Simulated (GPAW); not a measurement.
Entries from a set of simulations; values are calculated unless marked as measured.

### As K ELNES/XANES of zinc-blende (AlAs)₁₋ₓ(InAs)ₓ at x = 0.125 from DFT

The cell holds 16 atoms: 1 In, 8 As and 7 Al. Cell: a = 8.076 Å, b = 8.076 Å, c = 8.076 Å, α = 60.0°, β = 60.0°, γ = 60.0°. 16-atom zinc-blende cell, 1 of 8 Al sites taken by In at random, lattice constants typed for the ends and interpolated (Vegard), atoms relaxed.

```
method                        : X-ray absorption from dipole matrix elements to empty bands, plane-wave PAW PBE (and 2 further levels or steps)
program                       : GPAW 26.7.0
settings of one run           : absorber element As, edge K, core hole XCH, cutoff 400 eV, 3×3×3 k-mesh, smearing width 0.04 eV, charge keyword -1 e, hole distance 8.076 Å, k mesh spectrum 4×4×4, empty bands 190, core width tabulated 2.14 eV
cost                          : 6 runs, 16 min in all on 4 MPI ranks of Arm Neoverse V2, shared host (the runs of this entry)
absorber and edge             : As K, atom 2 of the ground-state input (counted from 1)
surroundings                  : 3 Al at 2.44 Å and 1 In at 2.58 Å (distorted tetrahedral)
highest intensity below 24 eV : 4.2 eV above the zero, height 1.37
```

The As K edge of atom 2, with 3 Al at 2.44 Å and 1 In at 2.58 Å (distorted tetrahedral), has its highest intensity of the first 24 eV at 4.2 eV above the zero, 1.4 times the mean level of the first 20 eV (Gaussian full width 2.14 eV up to 4 eV, rising linearly to 3.5 eV at 25 eV). The script folds with a Gaussian, whereas the core hole's own line is a Lorentzian, so the onset is too steep and the first peak too high.

[Logs are printed without paths, hosts, clocks, repeated set-up lines and the standing remarks that a program may print on its own settings, such as how far it seeks lower states.]

[Hosts, paths, dates, database ids (printed as entryN), source tags and the programs' standing remarks are cut or masked in the printed files.]

[Lists of maxima count a maximum above −3 eV only where it reaches 4 % of the highest in the window and stands out from its surroundings by 2 % of it (1.5 % where it reaches 55 %); shoulders and weaker maxima are passed over, and of the rest the first, up to two pre-edge ones and the few strongest are named.]
